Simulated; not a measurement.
# Superlattices: Ga2AsP by DFT and G0W0, part 3 of 3

Wanted: a short ladder of methods on each member of a series (Ga2AsP; superlattices).

PBEsol, HSE06 and G0W0, plane waves, PAW. Known limits of the many-body steps: not at the basis limit; no spin-orbit coupling; coarse k mesh.

So far. Step 12 (Ga2AsP, (GaAs)3(GaP)3 along [001]: HSE06): The gap stands +0.95 eV against PBEsol, and the conduction bottom moves to (0.000, 0.000, 0.500). Step 13 (Ga2AsP, (GaAs)3(GaP)3 along [001]: PBEsol+SOC): The gap stands −0.08 eV against PBEsol.

The structure was built from a prototype and need not be the compound's stable phase.

## (14) Ga2AsP, (GaAs)4(GaP)4 along [001]: PBEsol

This step: DFT, PBEsol, plane waves, PAW; PAW set soft_1.

The input, input.yaml:

```yaml
crystal:
  lattice:
    - [3.9267132076, 0.0, 0.0]
    - [0.0, 3.9267132076, 0.0]
    - [0.0, 0.0, 22.1527784716]
  atoms:
    - { symbol: Ga, position: [0.0, 0.0, 0.0299911296] }
    - { symbol: As, position: [0.5, 0.0, 0.0948201336] }
    - { symbol: Ga, position: [0.5, 0.5, 0.1595617726] }
    - { symbol: As, position: [0.0, 0.5, 0.2244072261] }
    - { symbol: Ga, position: [0.0, 0.0, 0.2892532997] }
    - { symbol: As, position: [0.5, 0.0, 0.3540993733] }
    - { symbol: Ga, position: [0.5, 0.5, 0.4189448268] }
    - { symbol: As, position: [0.0, 0.5, 0.4836864657] }
    - { symbol: Ga, position: [0.0, 0.0, 0.5485154698] }
    - { symbol: P, position: [0.5, 0.0, 0.6086973828] }
    - { symbol: Ga, position: [0.5, 0.5, 0.668944743] }
    - { symbol: P, position: [0.0, 0.5, 0.7290964393] }
    - { symbol: Ga, position: [0.0, 0.0, 0.7892532997] }
    - { symbol: P, position: [0.5, 0.0, 0.84941016] }
    - { symbol: Ga, position: [0.5, 0.5, 0.9095618564] }
    - { symbol: P, position: [0.0, 0.5, 0.9698092166] }
kpoints:
  mp_grid: { grid: [6, 6, 2] }
  band_path:
    path:
      - [[0.0, 0.0, 0.0], [0.0, 0.5, 0.0], [0.5, 0.5, 0.0], [0.0, 0.0, 0.0], [0.0, 0.0, 0.5], [0.0, 0.5, 0.5], [0.5, 0.5, 0.5], [0.0, 0.0, 0.5]]
      - [[0.0, 0.5, 0.0], [0.0, 0.5, 0.5]]
      - [[0.5, 0.5, 0.0], [0.5, 0.5, 0.5]]
    npoints: 10
hamiltonian:
  xc: pbesol
  pseudopotentials: { kind: paw, paw: { folder: soft_1 }, xc_functional: pbe }
scf:
  occupations: { method: fermi_dirac, width: 0.02 }
  n_extra_bands: 9
output:
  eigenvalues: true
  forces: true
  stress: true
  write_density: true
  write_potential: true
  elf: true
  volumetric_format: npy
```

The run is started by

```bash
> dft run input.yaml --threads 8 --pin off --max-ram 17510MiB --backend cpu --events-out ev --progress --plain --runs-dir out
```

Numbers of over 12 decimals in the logs are rounded to 6 here.

What it wrote:

```text
[...]
Crystal: 16 atoms, lattice volume = 341.575 Å³
Basis set: ecut = 420 eV, 6707 PW (Γ), exchange–correlation on 54×54×300 points (8 copies of the dense FFT grid, shifted against one another)
Bands: 101, of which v1, the nominal top of the filled ones, is band 92 counted from 1 (91 counted from 0)
Symmetry: 8 space group operations
[...]
k-points: 20 of 72
[...]
k-point 0: bands = [... 88 lower, 6.8363, 7.4436, 7.5224, 7.5224, 8.5178, 8.6723, 8.6733, 8.9321, ... 5 higher]
  k-point 1: bands = [... 88 lower, 7.1220, 7.1220, 7.4348, 7.4348, 8.6591, 8.6689, 8.9878, 9.0890, ... 5 higher]
  k-point 2: bands = [... 88 lower, 6.8536, 6.9513, 6.9594, 7.4291, 9.0018, 9.3340, 9.4527, 9.4901, ... 5 higher]
  k-point 19: bands = [... 88 lower, 4.6117, 4.6357, 4.6696, 4.6696, 9.1293, 9.1293, 9.2634, 9.2634, ... 5 higher]
[key lines of the parts left out:]
SCF converged after 10 iterations
Free energy (F): -52163.558112 eV
Fermi energy:    8.027384 eV
P = ⅓ Tr σ = -0.0038 GPa (-0.038 kbar)
```

Elapsed: 38 s, on 8 threads of Arm Neoverse V2, shared host; peak memory 3.2 GiB; 5 min of CPU time.

This step gave:

```
pressure             : -0.003811 GPa
gap                  : 0.9954 eV
valence top at       : Γ
conduction bottom at : Γ
least direct gap     : 0.9954 eV
```

The gap is direct, at Γ.

Electronic bands along the path, in eV, zero at the top of the highest nominally filled band:

```tsv
point	band 89	band 90	band 91	band 92	band 93	band 94	band 95	band 96
Γ	-0.69	-0.08	0.00	0.00	1.00	1.15	1.15	1.41
halfway	-0.75	-0.75	-0.68	-0.22	1.62	1.64	1.74	2.04
X	-0.98	-0.97	-0.94	-0.94	1.16	1.16	2.18	2.19
halfway	-2.12	-2.12	-2.02	-2.01	2.14	2.15	2.17	2.17
M	-2.77	-2.77	-2.76	-2.76	1.36	1.36	1.58	1.58
halfway	-1.42	-1.40	-1.28	-1.25	1.92	2.77	2.80	3.05
Γ	-0.69	-0.08	0.00	0.00	1.00	1.15	1.15	1.41
halfway	-0.51	-0.32	-0.04	-0.04	1.14	1.15	1.23	1.44
Z	-0.40	-0.40	-0.09	-0.09	1.14	1.15	1.47	1.57
halfway	-1.06	-1.04	-0.57	-0.24	1.72	1.82	1.87	2.04
R	-0.98	-0.97	-0.94	-0.94	1.50	1.50	1.57	1.57
halfway	-2.08	-2.08	-1.99	-1.99	2.20	2.20	2.29	2.29
A	-2.91	-2.89	-2.85	-2.85	1.61	1.61	1.74	1.74
halfway	-1.66	-1.64	-1.21	-1.17	2.26	2.27	2.85	2.86
Z	-0.40	-0.40	-0.09	-0.09	1.14	1.15	1.47	1.57
jump to X	-0.98	-0.97	-0.94	-0.94	1.16	1.16	2.18	2.19
halfway	-0.98	-0.97	-0.94	-0.94	1.27	1.27	1.87	1.87
R	-0.98	-0.97	-0.94	-0.94	1.50	1.50	1.57	1.57
jump to M	-2.77	-2.77	-2.76	-2.76	1.36	1.36	1.58	1.58
halfway	-2.81	-2.81	-2.80	-2.80	1.43	1.43	1.67	1.67
A	-2.91	-2.89	-2.85	-2.85	1.61	1.61	1.74	1.74
```

The cell holds 16 atoms: 8 Ga, 4 As and 4 P. Its edges and angles: a = 3.927 Å, b = 3.927 Å, c = 22.153 Å, α = 90.0°, β = 90.0°, γ = 90.0°. It derives from GaAs. Regions: GaAs, 8 atoms (4 Ga and 4 As); GaP, 8 atoms (4 Ga and 4 P). The structure's axis is c.

The structure was relaxed with PBEsol.

## (15) Ga2AsP, (GaAs)4(GaP)4 along [001]: G0W0

This step: G0W0 on PBEsol, plane waves, PAW; PAW set soft_1.

input.yaml, the sections that differ from step 14:

```yaml
kpoints:
  mp_grid: { grid: [4, 4, 1] }
scf:
  occupations: { method: fixed }
gw:
  n_empty_bands: 662
  ecut_chi: 90.0
  qp_bands: [v4, c4]
  qp_kpoints: band_edges
  screening: { model: contour_deformation }
# crystal, hamiltonian: as in step 14
# output: removed
```

What it wrote:

```text
[...]
Crystal: 16 atoms, lattice volume = 341.575 Å³
Basis set: ecut = 420 eV, 6707 PW (Γ)
Bands: 111, of which v1, the nominal top of the filled ones, is band 92 counted from 1 (91 counted from 0)
Symmetry: 8 space group operations
[...]
k-points: 6 of 16
[...]
0    96      8.9370    -7.1920    -3.8465   -11.2162  0.7777     9.1154     9.1147  root
[...]
5    93      8.8845    -6.9520    -3.7027   -10.7613  0.7831     8.9913     8.9910  root
     5    94      8.8845    -6.9520    -3.7027   -10.7613  0.7831     8.9913     8.9910  root
     5    95      9.1130    -8.0518    -3.7581   -12.0359  0.7767     9.3401     9.3390  root
     5    96      9.1132    -8.0525    -3.7580   -12.0365  0.7767     9.3404     9.3393  root
[key lines of the parts left out:]
SCF converged after 11 iterations
Free energy (F): -52163.142811 eV
Fermi energy:    7.541822 eV
```

It took 5 min on 8 threads; peak memory 13 GiB; 37 min of CPU time.

Numbers from this step:

```yaml
bands_summed: 754
rpa_eps_infinity_on_this_mesh_eigenvalues: 18.94, 23.26, 23.26
plane_waves_in_the_screening_matrix: 647
g0w0_gap_on_the_mesh: 1.629 eV
k_of_the_valence_top: 0, 0, 0
k_of_the_conduction_bottom: 0, 0, 0
starting_gap_on_the_mesh: 0.9868 eV
least_direct_g0w0_gap_on_the_computed_points: 1.629 eV
```

The gap on the mesh goes from 0.99 eV to 1.63 eV, a correction of +0.64 eV, though a band edge has moved to another state.

## (16) Ga2AsP, (GaAs)4(GaP)4 along [001]: HSE06

This step: DFT, HSE06, plane waves, PAW; PAW set soft_1.

input.yaml, as its differences from that of step 15:

```diff
@@ -24,12 +24,18 @@
   mp_grid: { grid: [4, 4, 1] }
+  band_path:
+    path:
+      - [0.0, 0.0, 0.0]
+      - [0.0, 0.5, 0.0]
+      - [0.5, 0.5, 0.0]
+      - [0.0, 0.0, 0.5]
+      - [0.0, 0.5, 0.5]
+      - [0.5, 0.5, 0.5]
+    npoints: 1
 hamiltonian:
-  xc: pbesol
-  pseudopotentials: { kind: paw, paw: { folder: soft_1 }, xc_functional: pbe }
+  xc: hse06
+  pseudopotentials: { kind: paw, paw: { folder: soft_1 } }
 scf:
   occupations: { method: fixed }
-gw:
-  n_empty_bands: 662
-  ecut_chi: 90.0
-  qp_bands: [v4, c4]
-  qp_kpoints: band_edges
-  screening: { model: contour_deformation }
+  n_extra_bands: 9
+output:
+  eigenvalues: true
```

What it wrote:

```text
[...]
Crystal: 16 atoms, lattice volume = 341.575 Å³
Basis set: ecut = 420 eV, 6707 PW (Γ)
Bands: 101, of which v1, the nominal top of the filled ones, is band 92 counted from 1 (91 counted from 0)
Symmetry: 8 space group operations
[...]
k-points: 6 of 16
[...]
SCF iter   1: F=—  HF=-52717.983461 eV  |F-HF|=—  |Δ(HF+E_count)|=         —  Δρ=4.45e-2  dr2=1.60e1  ethr=1.00e-1  ⟨swp⟩=4.8  Hψ=1741  notcnv=0
[...]
E sigma→0 (E₀):  -52728.414283 eV
Fermi energy:    7.228376 eV
[...]
--- Band table (eV; the first three rows and the last of 6) ---
  k-point 0: bands = [... 88 lower, 6.5031, 7.1522, 7.2284, 7.2284, 9.1234, 9.1431, 9.2451, 9.4071, ... 5 higher]
  k-point 1: bands = [... 88 lower, 6.4362, 6.4396, 6.5057, 6.9930, 9.7139, 9.7802, 9.8114, 10.0919, ... 5 higher]
  k-point 2: bands = [... 88 lower, 6.1756, 6.1870, 6.2200, 6.2239, 9.2620, 9.2620, 10.3008, 10.3075, ... 5 higher]
  k-point 5: bands = [... 88 lower, 4.2401, 4.2464, 4.2526, 4.2526, 9.3130, 9.3130, 9.5962, 9.5964, ... 5 higher]
[key lines of the parts left out:]
Free energy (F): -52728.414283 eV
```

The job ended after 2 min (8 threads; peak memory 4.7 GiB; 14 min of CPU time).

This step gave:

* gap: 1.891 eV
* valence top at: Γ
* conduction bottom at: Z
* least direct gap: 1.895 eV

The gap stands +0.90 eV against PBEsol, and the conduction bottom moves to (0.000, 0.000, 0.500).

## (17) Ga2AsP, (GaAs)4(GaP)4 along [001]: PBEsol+SOC

This step: DFT, PBEsol with spin-orbit coupling, plane waves, PAW; PAW set soft_1.

input.yaml, as its differences from that of step 16:

```diff
@@ -23,3 +23,3 @@
 kpoints:
-  mp_grid: { grid: [4, 4, 1] }
+  mp_grid: { grid: [6, 6, 2] }
   band_path:
@@ -34,8 +34,17 @@
 hamiltonian:
-  xc: hse06
-  pseudopotentials: { kind: paw, paw: { folder: soft_1 } }
+  xc: pbesol
+  pseudopotentials: { kind: paw_fr, paw: { folder: soft_1 }, xc_functional: pbe }
 scf:
-  occupations: { method: fixed }
-  n_extra_bands: 9
+  occupations: { method: fermi_dirac, width: 0.02 }
+  n_extra_bands: 18
+magnetization:
+  noncollinear: true
+  spin_orbit: true
 output:
   eigenvalues: true
+  forces: true
+  stress: true
+  write_density: true
+  write_potential: true
+  elf: true
+  volumetric_format: npy
```

What it wrote:

```text
[...]
Crystal: 16 atoms, lattice volume = 341.575 Å³
Basis set: ecut = 420 eV, 6707 PW (Γ), exchange–correlation on 54×54×300 points (8 copies of the dense FFT grid, shifted against one another)
Bands: 202, of which v1, the nominal top of the filled ones, is band 184 counted from 1 (183 counted from 0)
[...]
k-point 0: bands = [... 180 lower, 7.5472, 7.5472, 7.6110, 7.6110, 8.5187, 8.5187, 8.6718, 8.6718, ... 14 higher]
  k-point 1: bands = [... 180 lower, 7.3595, 7.3595, 7.5256, 7.5256, 8.6588, 8.6588, 8.6685, 8.6685, ... 14 higher]
  k-point 2: bands = [... 180 lower, 6.9925, 6.9973, 7.4395, 7.4438, 9.0004, 9.0021, 9.3332, 9.3335, ... 14 higher]
  k-point 19: bands = [... 180 lower, 4.6838, 4.6838, 4.6899, 4.6899, 9.1187, 9.1187, 9.1390, 9.1390, ... 14 higher]
[key lines of the parts left out:]
SCF converged after 18 iterations
Magnetization: |M| = 0.0000 μB,  M = (+0.0000, +0.0000, +0.0000) μB
Free energy (F): -52164.661982 eV
Fermi energy:    8.065386 eV
P = ⅓ Tr σ = -0.0163 GPa (-0.163 kbar)
```

Wall time 3.6 min (8 threads); peak memory 9.8 GiB.

This step gave:

- pressure: -0.01631 GPa
- gap: 0.9077 eV
- valence top at: Γ
- conduction bottom at: Γ
- least direct gap: 0.9077 eV

The gap stands −0.09 eV against PBEsol.

## (18) The series together

Gaps in eV; G0W0 is the gap on the mesh, lowered by the amount that the mesh misses the start's edges, a rough step that assumes the same correction there; * marks bindings not settled in the k mesh.

```tsv
member	atoms	space group	PBEsol	HSE06	spin-orbit change	G0W0	exciton binding	GW time
Ga2AsP, (GaAs)1(GaP)1 along [001]	4	P-4m2	1.04	1.89	−0.08	1.61	-	31 s
Ga2AsP, (GaAs)2(GaP)2 along [001]	8	P-4m2	1.05	2.06	−0.08	1.80	-	98 s
Ga2AsP, (GaAs)3(GaP)3 along [001]	12	P-4m2	1.03	1.97	−0.08	1.74	-	6.9 min
Ga2AsP, (GaAs)4(GaP)4 along [001]	16	P-4m2	1.00	1.89	−0.09	1.63	-	5 min
```

Where the band-edge states of (GaAs)1(GaP)1 along [001] lie (the cut between layers is rough, so equal layers can differ by a few per cent):

Share of the window's density in each layer, cut midway between layers. Edge layer shares, by row:

```tsv
states	window from the valence top (eV)	GaAs	GaP
valence edge	-0.08 to 0	0.557	0.443
conduction edge	0.99 to 1.12	0.407	0.593
```

Where the band-edge states of (GaAs)2(GaP)2 along [001] lie (the cut between layers is rough, so equal layers can differ by a few per cent):

Share of the window's density in each layer, cut midway between layers. Edge layer shares, by row:

```tsv
states	window from the valence top (eV)	GaAs	GaP
valence edge	-0.08 to 0	0.574	0.426
conduction edge	1 to 1.13	0.502	0.498
```

Where the band-edge states of (GaAs)3(GaP)3 along [001] lie (the cut between layers is rough, so equal layers can differ by a few per cent):

Share of the window's density in each layer, cut midway between layers. Edge layer shares, by row:

```tsv
states	window from the valence top (eV)	GaAs	GaP
valence edge	-0.08 to 0	0.612	0.388
conduction edge	0.98 to 1.11	0.514	0.486
```

Where the band-edge states of (GaAs)4(GaP)4 along [001] lie (the cut between layers is rough, so equal layers can differ by a few per cent):

Share of the window's density in each layer, cut midway between layers. Edge layer shares, by row:

```tsv
states	window from the valence top (eV)	GaAs	GaP
valence edge	-0.08 to 0	0.666	0.334
conduction edge	0.95 to 1.08	0.538	0.462
```

## (19) Summary of results

```
Ga2AsP, (GaAs)1(GaP)1 along [001] : PBEsol 1.04, HSE06 1.89, G0W0 1.61 eV
Ga2AsP, (GaAs)2(GaP)2 along [001] : PBEsol 1.05, HSE06 2.06, G0W0 1.80 eV
Ga2AsP, (GaAs)3(GaP)3 along [001] : PBEsol 1.03, HSE06 1.97, G0W0 1.74 eV
Ga2AsP, (GaAs)4(GaP)4 along [001] : PBEsol 1.00, HSE06 1.89, G0W0 1.63 eV
```

What this shows: G0W0 lies −0.28 to −0.24 eV from HSE06 over the members, a nearly fixed distance. The G0W0 correction on the mesh lies between +0.58 and +0.76 eV, so a single rigid shift would not do. The structures are generated and relaxed with symmetry kept; the mixed members are model cells. Bands and cutoff are finite, so the gap is not at the basis limit. The miss can reach some tenths of an eV and take either sign; the mesh is an error of its own. For (GaAs)1(GaP)1 along [001]: the 4×4×4 mesh is coarse for this cell (its supercell is 16 Å along the shortest edge). The RPA ε∞ on it, from the PBEsol start, is 19.08 and 22.17; such meshes misread the long-range screening, most where the gap is narrow. The many-body steps are scalar-relativistic: spin-orbit coupling is not in them. For (GaAs)2(GaP)2 along [001]: the 4×4×2 mesh is coarse for this cell (its supercell is 16 Å along the shortest edge). The RPA ε∞ on it, from the PBEsol start, is 18.85 and 22.39; such meshes misread the long-range screening, most where the gap is narrow. For (GaAs)3(GaP)3 along [001]: the 4×4×2 mesh is coarse for this cell (its supercell is 16 Å along the shortest edge). The RPA ε∞ on it, from the PBEsol start, is 14.97 and 19.81; such meshes misread the long-range screening, most where the gap is narrow. For (GaAs)4(GaP)4 along [001]: the 4×4×1 mesh is coarse for this cell (its supercell is 16 Å along the shortest edge). The RPA ε∞ on it, from the PBEsol start, is 18.94 and 23.26; such meshes misread the long-range screening, most where the gap is narrow.

[Paths, hosts, dates, memory and timing lines, banners, echoed tables and standing remarks are left out of the program output.]

[Logs are printed without paths, hosts, clocks, repeated set-up lines and the standing remarks that a program may print on its own settings, such as how far it seeks lower states.]

[Runs of the session that timed out or met a known fault of the program may be left out.]

[Cells called generated may have been cut or substituted from an entry of the Crystallography Open Database or the Materials Project.]

[Hosts, paths, dates, database ids (printed as entryN), source tags and the programs' standing remarks are cut or masked in the printed files.]
